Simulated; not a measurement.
# An extra electron or hole in a frame of Li+ PF6- in diethyl carbonate and 1,3-dioxolane from 400 K (106 atoms), part 3 of 5

Does an extra electron or hole in a frame of Li+ PF6- in diethyl carbonate and 1,3-dioxolane from 400 K (106 atoms) stay spread out, or do the atoms trap it?

Kohn-Sham DFT, PBE+D4, PAW (set soft_2), plane waves.

The cell: 27 C, 17 O, 54 H, 1 P, 6 F and 1 Li. The network of contacts between molecules at the start is that of the classical potential that made the cell. Sampling is at Γ alone, for a cell whose shortest periodic width is 11 Å. The liquid is relaxed first.

So far. Step 2 (Single point at the start): The r.m.s. force at the start is 1.0 eV/Å. Step 3 (Relaxation): The relaxation converged after 32 steps, 6.81 eV below its start, with a largest force component of 0.058 eV/Å.

## Step 5: An extra electron, atoms held

The electron count changes by one with the atoms held: a vertical process, on a uniform background, with spin and a narrow Fermi–Dirac smearing. Its energy against the neutral cell hangs on the program's zero of potential.

input.yaml

```yaml
crystal:
  lattice:
    - [10.57806, 0.0, 0.0]
    - [0.0, 10.57806, 0.0]
    - [0.0, 0.0, 10.57806]
  atoms:
    [... the 106 atom lines of step 4 ...]
total_charge: -1
kpoints:
  mp_grid: { grid: [1, 1, 1] }
hamiltonian:
  xc: pbe
  dispersion: d4
scf:
  occupations: { method: fermi_dirac, width: 0.01 }
  lower_state_search: "off"
output:
  forces: true
  stress: true
  populations: true
  dos:
    method: { smearing: { sigma: 0.08 } }
    de: 0.1
    projected: { site_lists: { C: [C], F: [F], H: [H], Li: [Li], O: [O] } }
  eigenvalues: true
  write_density: true
  write_potential: true
  volumetric_format: npy
magnetization:
  spin_polarized: true
  initial_magnetization: 1
```

The run is started by

```bash
> dft run input.yaml --threads 4 --pin off --max-ram 8192MiB --backend cpu --events-out ev --progress --plain --runs-dir out
```

Numbers of over 12 decimals in the logs are rounded to 6 here.

The log of the run:

```text
[...]
Crystal: 106 atoms, lattice volume = 1183.636 Å³
Basis set: ecut = 420 eV, 23031 PW (Γ), exchange–correlation on 144×144×144 points (8 copies of the dense FFT grid, shifted against one another)
Bands: 264, of which v1, the nominal top of the filled ones, is band 158 counted from 1 (157 counted from 0)
Symmetry: 1 space group operations
[...]
k-points: 1
[... 13 lines on functional and potentials left out ...]
Starting moments: Σ|m| = 1 μB on 106 of 106 sites
[...]
SCF iter   1: F=—  HF=-23153.188564 eV  |F-HF|=—  |Δ(HF+E_count)|=         —  Δρ=5.85e-2 (↑5.83e-2 ↓5.85e-2)  dr2=1.73e2  dr2_m=7.22e-3  M=1.000 μB ∫|m|=1.010 μB  β_m=1.00  ethr=3.10e-3  ⟨swp⟩=5.0  Hψ=2206  notcnv=0  defer=156
[...]
spin=Collinear: Resta preconditioning applied to the charge; magnetization (m = ρ↑ − ρ↓) channel mixes plain (no charge-response kernel on spin).
SCF iter   2: F=—  HF=-23114.777520 eV  |F-HF|=—  |Δ(HF+E_count)|=         —  Δρ=3.60e-2 (↑3.60e-2 ↓3.60e-2)  dr2=5.91e1  dr2_m=5.34e-4  M=0.947 μB ∫|m|=0.980 μB  β_m=0.30  ethr=3.10e-3  ⟨swp⟩=3.0  Hψ=937  notcnv=0  defer=200
[...]
SCF iter  11: F=—  HF=-23093.489665 eV  |F-HF|=—  |Δ(HF+E_count)|=   1.14e-3  Δρ=1.57e-4 (↑1.57e-4 ↓1.48e-4)  dr2=7.82e-5  dr2_m=2.40e-4  M=0.866 μB ∫|m|=0.883 μB  β_m=0.30  ethr=1.58e-7  ⟨swp⟩=3.5  Hψ=603  notcnv=0  defer=196
[...]
spin-set hold released at iteration 11 (site moments contracting): the magnetisation degrees of freedom join the quasi-Newton model from the next iteration; the mixer history was flushed
SCF iter  12: F=—  HF=-23093.491046 eV  |F-HF|=—  |Δ(HF+E_count)|=   1.38e-3  Δρ=1.25e-4 (↑1.25e-4 ↓1.03e-4)  dr2=1.84e-4  dr2_m=1.32e-4  M=0.862 μB ∫|m|=0.881 μB  β_m=0.65  ethr=2.48e-8  ⟨swp⟩=4.0  Hψ=695  notcnv=0  defer=196
SCF iter  13: F=—  HF=-23093.491142 eV  |F-HF|=—  |Δ(HF+E_count)|=   9.59e-5  Δρ=5.06e-5 (↑5.06e-5 ↓2.92e-5)  dr2=2.18e-4  dr2_m=1.17e-5  M=0.794 μB ∫|m|=0.816 μB  β_m=0.82  ethr=2.48e-8  ⟨swp⟩=4.5  Hψ=869  notcnv=0  defer=196
[...]
SCF iter  20: F=-23093.491367 eV  HF=-23093.491367 eV  |F-HF|=1.51e-8  |Δ(HF+E_count)|=   3.19e-7  Δρ=3.64e-7 (↑3.64e-7 ↓3.09e-7)  dr2=2.97e-9  dr2_m=9.13e-10  M=0.820 μB ∫|m|=0.842 μB  β_m=0.79  ethr=2.49e-11  ⟨swp⟩=7.0  Hψ=2759  notcnv=0
SCF iter  21: F=-23093.491367 eV  HF=-23093.491367 eV  |F-HF|=4.10e-9  |Δ(HF+E_count)|=   3.57e-9  Δρ=2.12e-7 (↑2.12e-7 ↓2.11e-7)  dr2=7.09e-10  dr2_m=3.04e-10  M=0.820 μB ∫|m|=0.841 μB  ethr=1.00e-12  ⟨swp⟩=7.0  Hψ=2703  notcnv=0
SCF 1 converged in 21 iterations: F = -23093.491367 eV  dr2 = 7.09e-10
[...]
SCF converged after 21 iterations
Magnetization: 0.8197 μB (157.9099 up, 157.0901 down)
Absolute magnetization: 0.8418 μB (∫|ρ↑−ρ↓|, with the PAW one-centre terms)
[...]
Per-site moments (μB) at R_I (Å): [(0.000587532, 0.452006), (0.00153776, 0.452146), (0.0018105, 0.548223), (0.00325365, 0.506506), (0.00266697, 0.506506), [...]
Free energy (F): -23093.491367 eV
[...]
Internal energy: -23093.485310 eV  (E = F + TS)
E sigma→0 (E₀):  -23093.488338 eV
Entropy (-TS):   -0.006057 eV (-0.057 meV/atom)
Fermi energy:    3.784583 eV
[...]
Σ components = -23093.491367   (vs F -23093.491367, Δ=0.00e0)
--- Forces (eV/Å), atoms counted from 1 ---
  atom   1  C     -0.01949104    -0.00646259     0.01279842
  atom   2  C     -0.00775458    -0.03984186     0.09412827
  atom   3  O     -0.14263590     0.14705297    -0.04403210
  atom   4  C      0.24058694    -0.33827000    -0.25939783
[...]
atom 106  Li     0.01123737     0.02023729    -0.05250614
  max |Σ_I F_I| component: 2.52e-5 eV/Å
--- Stress (GPa, compression-positive) ---
       -0.296104      -0.032824      -0.010243
       -0.032824      -0.272918       0.034040
       -0.010242       0.034039      -0.249200
  P = ⅓ Tr σ = -0.2727 GPa (-2.727 kbar)
--- Band table (eV) ---
[...]
--- Löwdin populations: 106 sites ---
  site symbol       q [e]    m [muB]
     0      C      4.4561     0.0033
     1      C      4.0526     0.0091
     2      O      6.2698     0.0024
[...]
105     Li      2.2755     0.0391
  spilling = 0.014009 (of n_electrons = 315.000000)
```

Elapsed: 52 s, on 4 threads of Arm Neoverse V1, shared host; peak memory 2 GiB; 3.4 min of CPU time.

An extra electron, atoms held: the energy stands 3.75 eV above that of the reference, with a moment of 0.82 μB.

The levels nearest the highest filled one (over half full), pooled over k-points and spins:

| level less the highest filled one (eV) | occupation |
| --- | --- |
| -4.92 | 1 |
| -4.76 | 1 |
| -4.76 | 1 |
| 0 | 0.91 |
| 0.0462 | 0.09 |
| 0.357 | 0 |
| 0.391 | 0 |
| 0.496 | 0 |

Spin density in the bc plane at fractional x = 0.041, with atoms of H and C and O and P and F within 0.2 Å of it.

Ten even steps from '_' (-1.15 × 1e-3 e/Å³) to '@' (8.95 × 1e-3 e/Å³), each cell a mean:
```
........::==++==::..........................................
..............::............................................
............::++--..........................................
..............____..........................................
............................................................
................::::::::....................................
__............::::::::::::::............................____
__..............::::::::::::::................::........____
__............__..::::..::::::::..........................__
................__..........::::::::....................::..
::............................::::::::::................::::
................................::::::::::::::..__....::----
..::::::::::::::::................::::::::::::..............
::::----::::::::......................::::::::..............
::::::::::::::::............----............................
::::::::::::::::..........--@@%%--..........................
::::::::::::::..........__::++==::..........................
..::::::....................................................
............................................................
........--**::....................................::--......
........::==......................................****::....
..........::----..................................==--......
........----::----............................__............
........----::--==..........................................
```
Columns run along b (10.6 Å), rows up along c (10.6 Å). Atoms in or near the plane, at fractional coordinates: H at (0.55, 0.40), C at (0.83, 0.14), C at (0.94, 0.56), O at (0.98, 0.69), H at (0.02, 0.50), H at (0.85, 0.84), P at (0.21, 0.03), F at (0.25, 0.88).

## Step 6: An extra electron, atoms relaxed

The atoms now respond to the charge; the energy gained comes from screening by the atoms, from trapping if the charge localises, and from any strain left in the reference.

input.yaml, the sections that differ from step 5:

```yaml
output:
  forces: true
relax:
  f_tol: 0.05
  max_steps: 90
# crystal, total_charge, kpoints, hamiltonian, scf, magnetization: as in step 5
```

The log of the run:

```text
[...]
Crystal: 106 atoms, lattice volume = 1183.636 Å³
Basis set: ecut = 420 eV, 23031 PW (Γ), exchange–correlation on 144×144×144 points (8 copies of the dense FFT grid, shifted against one another)
Bands: 264, of which v1, the nominal top of the filled ones, is band 158 counted from 1 (157 counted from 0)
Symmetry: 1 space group operations
[...]
k-points: 1
[... 13 lines on functional and potentials left out ...]
Starting moments: Σ|m| = 1 μB on 106 of 106 sites
[...]
SCF iter   1: F=—  HF=-23153.188565 eV  |F-HF|=—  |Δ(HF+E_count)|=         —  Δρ=5.85e-2 (↑5.83e-2 ↓5.85e-2)  dr2=1.73e2  dr2_m=7.22e-3  M=1.000 μB ∫|m|=1.010 μB  β_m=1.00  ethr=3.10e-3  ⟨swp⟩=5.0  Hψ=2206  notcnv=0  defer=156
[...]
SCF iter   2: F=—  HF=-23114.777524 eV  |F-HF|=—  |Δ(HF+E_count)|=         —  Δρ=3.60e-2 (↑3.60e-2 ↓3.60e-2)  dr2=5.91e1  dr2_m=5.34e-4  M=0.947 μB ∫|m|=0.980 μB  β_m=0.30  ethr=3.10e-3  ⟨swp⟩=3.0  Hψ=937  notcnv=0  defer=200
[...]
SCF iter  11: F=—  HF=-23093.490889 eV  |F-HF|=—  |Δ(HF+E_count)|=   1.14e-3  Δρ=1.57e-4 (↑1.57e-4 ↓1.49e-4)  dr2=7.71e-5  dr2_m=2.40e-4  M=0.865 μB ∫|m|=0.883 μB  β_m=0.30  ethr=1.59e-7  ⟨swp⟩=3.5  Hψ=603  notcnv=0  defer=196
[...]
SCF iter  13: F=—  HF=-23093.491246 eV  |F-HF|=—  |Δ(HF+E_count)|=   8.55e-5  Δρ=5.04e-5 (↑5.04e-5 ↓2.90e-5)  dr2=2.16e-4  dr2_m=1.17e-5  M=0.794 μB ∫|m|=0.816 μB  β_m=0.82  ethr=2.45e-8  ⟨swp⟩=5.0  Hψ=713  notcnv=0  defer=196
[...]
SCF iter  17: F=-23093.491355 eV  HF=-23093.491372 eV  |F-HF|=1.74e-5  |Δ(HF+E_count)|=   1.71e-5  Δρ=1.15e-5 (↑1.15e-5 ↓1.02e-5)  dr2=1.89e-6  dr2_m=1.19e-6  M=0.810 μB ∫|m|=0.832 μB  β_m=0.76  ethr=2.08e-9  ⟨swp⟩=1.0  Hψ=1202  notcnv=0
SCF iter  18: F=-23093.491367 eV  HF=-23093.491367 eV  |F-HF|=4.89e-7  |Δ(HF+E_count)|=   5.16e-6  Δρ=2.53e-6 (↑2.53e-6 ↓2.37e-6)  dr2=9.15e-8  dr2_m=4.73e-8  M=0.822 μB ∫|m|=0.843 μB  ethr=6.02e-10  ⟨swp⟩=1.0  Hψ=1159  notcnv=0
SCF 1 converged in 18 iterations: F = -23093.491367 eV  dr2 = 9.15e-8
[...]
relax step   1: F+E_penalty+E_count = -23093.49136650 eV  Δ(F+E_penalty+E_count) = +0.000e0 eV  max|allowed force component| = 3.383e-1 eV/Å  Δτ_max = 0.0000 Å  (18 SCF iters, dr2 threshold 6.25e-5 eV, accepted)
[... from here on, the SCF cycles and remarks between the steps are left out ...]
relax step   2: F+E_penalty+E_count = -23093.53229965 eV  Δ(F+E_penalty+E_count) = -4.093e-2 eV  max|allowed force component| = 2.552e-1 eV/Å  Δτ_max = 0.1069 Å  (12 SCF iters, dr2 threshold 7.15e-6 eV, accepted)
relax step   3: F+E_penalty+E_count = -23093.55231274 eV  Δ(F+E_penalty+E_count) = -2.001e-2 eV  max|allowed force component| = 1.780e-1 eV/Å  Δτ_max = 0.1259 Å  (10 SCF iters, dr2 threshold 4.07e-6 eV, accepted)
relax step   4: F+E_penalty+E_count = -23093.56373890 eV  Δ(F+E_penalty+E_count) = -1.143e-2 eV  max|allowed force component| = 1.539e-1 eV/Å  Δτ_max = 0.1056 Å  (8 SCF iters, dr2 threshold 1.54e-5 eV, accepted)
relax step   5: F+E_penalty+E_count = -23093.57397266 eV  Δ(F+E_penalty+E_count) = -1.023e-2 eV  max|allowed force component| = 1.544e-1 eV/Å  Δτ_max = 0.0742 Å  (8 SCF iters, dr2 threshold 1.15e-5 eV, accepted)
relax step   6: F+E_penalty+E_count = -23093.58555274 eV  Δ(F+E_penalty+E_count) = -1.158e-2 eV  max|allowed force component| = 1.676e-1 eV/Å  Δτ_max = 0.1083 Å  (8 SCF iters, dr2 threshold 1.78e-5 eV, accepted)
relax step   7: F+E_penalty+E_count = -23093.59942930 eV  Δ(F+E_penalty+E_count) = -1.388e-2 eV  max|allowed force component| = 3.797e-1 eV/Å  Δτ_max = 0.1448 Å  (8 SCF iters, dr2 threshold 2.81e-5 eV, accepted)
relax step   8: F+E_penalty+E_count = -23093.63276788 eV  Δ(F+E_penalty+E_count) = -3.334e-2 eV  max|allowed force component| = 4.117e-1 eV/Å  Δτ_max = 0.1949 Å  (8 SCF iters, dr2 threshold 1.00e-4 eV, accepted)
relax step   9: F+E_penalty+E_count = -23093.60106268 eV  Δ(F+E_penalty+E_count) = +3.171e-2 eV  max|allowed force component| = 7.067e-1 eV/Å  Δτ_max = 0.1948 Å  (7 SCF iters, dr2 threshold 1.00e-4 eV, rejected (line search))
relax step  10: F+E_penalty+E_count = -23093.68588086 eV  Δ(F+E_penalty+E_count) = -5.311e-2 eV  max|allowed force component| = 4.547e-1 eV/Å  Δτ_max = 0.0885 Å  (13 SCF iters, accepted)
relax step  11: F+E_penalty+E_count = -23093.69516553 eV  Δ(F+E_penalty+E_count) = -9.285e-3 eV  max|allowed force component| = 8.624e-1 eV/Å  Δτ_max = 0.0971 Å  (7 SCF iters, dr2 threshold 1.00e-4 eV, accepted)
relax step  12: F+E_penalty+E_count = -23093.72317042 eV  Δ(F+E_penalty+E_count) = -2.800e-2 eV  max|allowed force component| = 1.745e-1 eV/Å  Δτ_max = 0.0453 Å  (5 SCF iters, dr2 threshold 1.00e-4 eV, accepted)
relax step  13: F+E_penalty+E_count = -23093.72733178 eV  Δ(F+E_penalty+E_count) = -4.161e-3 eV  max|allowed force component| = 2.909e-1 eV/Å  Δτ_max = 0.0520 Å  (9 SCF iters, accepted)
relax step  14: F+E_penalty+E_count = -23093.73555373 eV  Δ(F+E_penalty+E_count) = -8.222e-3 eV  max|allowed force component| = 8.578e-2 eV/Å  Δτ_max = 0.0585 Å  (6 SCF iters, dr2 threshold 5.29e-6 eV, accepted)
relax step  15: F+E_penalty+E_count = -23093.74171838 eV  Δ(F+E_penalty+E_count) = -6.165e-3 eV  max|allowed force component| = 8.822e-2 eV/Å  Δτ_max = 0.1385 Å  (10 SCF iters, accepted)
relax step  16: F+E_penalty+E_count = -23093.74469762 eV  Δ(F+E_penalty+E_count) = -2.979e-3 eV  max|allowed force component| = 6.348e-2 eV/Å  Δτ_max = 0.0369 Å  (8 SCF iters, accepted)
relax step  17: F+E_penalty+E_count = -23093.75121674 eV  Δ(F+E_penalty+E_count) = -6.519e-3 eV  max|allowed force component| = 9.310e-2 eV/Å  Δτ_max = 0.1510 Å  (10 SCF iters, accepted)
relax step  18: F+E_penalty+E_count = -23093.75361425 eV  Δ(F+E_penalty+E_count) = -2.398e-3 eV  max|allowed force component| = 9.048e-2 eV/Å  Δτ_max = 0.0925 Å  (7 SCF iters, dr2 threshold 4.49e-6 eV, accepted)
relax step  19: F+E_penalty+E_count = -23093.75626659 eV  Δ(F+E_penalty+E_count) = -2.652e-3 eV  max|allowed force component| = 1.003e-1 eV/Å  Δτ_max = 0.0634 Å  (7 SCF iters, dr2 threshold 7.73e-6 eV, accepted)
relax step  20: F+E_penalty+E_count = -23093.76033254 eV  Δ(F+E_penalty+E_count) = -4.066e-3 eV  max|allowed force component| = 8.530e-2 eV/Å  Δτ_max = 0.0890 Å  (7 SCF iters, dr2 threshold 9.50e-6 eV, accepted)
relax step  21: F+E_penalty+E_count = -23093.76272813 eV  Δ(F+E_penalty+E_count) = -2.396e-3 eV  max|allowed force component| = 1.585e-1 eV/Å  Δτ_max = 0.0907 Å  (7 SCF iters, dr2 threshold 5.26e-6 eV, accepted)
relax step  22: F+E_penalty+E_count = -23093.76479234 eV  Δ(F+E_penalty+E_count) = -2.064e-3 eV  max|allowed force component| = 8.677e-2 eV/Å  Δτ_max = 0.0832 Å  (7 SCF iters, dr2 threshold 1.82e-5 eV, accepted)
relax step  23: F+E_penalty+E_count = -23093.76640055 eV  Δ(F+E_penalty+E_count) = -1.608e-3 eV  max|allowed force component| = 3.921e-2 eV/Å  Δτ_max = 0.0132 Å  (7 SCF iters, accepted)
SCF converged after 7 iterations
Magnetization: 1.0000 μB (158.0000 up, 157.0000 down)
Absolute magnetization: 1.0426 μB (∫|ρ↑−ρ↓|, with the PAW one-centre terms)
[...]
Per-site moments (μB) at R_I (Å): [(1.4187543812456963e-5, 0.452564), (0.000731413, 0.453622), (0.044974, 0.582793), (0.167991, 0.528040), (0.083338, 0.528040), [...]
Free energy (F): -23093.766401 eV
[...]
Internal energy: -23093.766401 eV  (E = F + TS)
E sigma→0 (E₀):  -23093.766401 eV
Fermi energy:    3.324495 eV
[...]
Σ components = -23093.766401   (vs F -23093.766401, Δ=0.00e0)
--- Forces (eV/Å), atoms counted from 1 ---
  atom   1  C     -0.00236083    -0.00453313     0.00772955
  atom   2  C     -0.00689722     0.00614010    -0.00941375
  atom   3  O      0.01072126    -0.00318006     0.00685718
  atom   4  C      0.01466265     0.02858587     0.00272400
[...]
atom 106  Li     0.00391163     0.00533678     0.00687123
  max |Σ_I F_I| component: 3.54e-5 eV/Å
--- Relaxed structure (23 steps of the walk, 22 accepted, 0 SCFs on fresh bases) ---
  F+E_penalty+E_count = -23093.76640055 eV   max|allowed force component| = 3.921e-2 eV/Å
  atoms:
    - { symbol: C, position: [0.872396, 0.470864, 0.275715] }
    - { symbol: C, position: [0.00122548, 0.444136, 0.332087] }
    - { symbol: O, position: [0.986167, 0.362062, 0.438772] }
    - { symbol: C, position: [0.100051, 0.312596, 0.487991] }
[...]
- { symbol: Li, position: [0.013913, 0.153044, 0.706925] }
```

The job ended after 6.1 min (4 threads; peak memory 1.9 GiB).

Notices of the run: relaxed geometry near dispersion switch.

The relaxation converged after 23 steps, 0.275 eV below its start, with a largest force component of 0.039 eV/Å.

An extra electron, atoms relaxed: the energy stands 3.47 eV above that of the reference, with a moment of 1.00 μB.

(Continued in part 4 of 5.)

[Logs are printed without paths, hosts, clocks, repeated set-up lines and the standing remarks that a program may print on its own settings, such as how far it seeks lower states.]

[Hosts, paths, dates, database ids (printed as entryN), source tags and the programs' standing remarks are cut or masked in the printed files.]
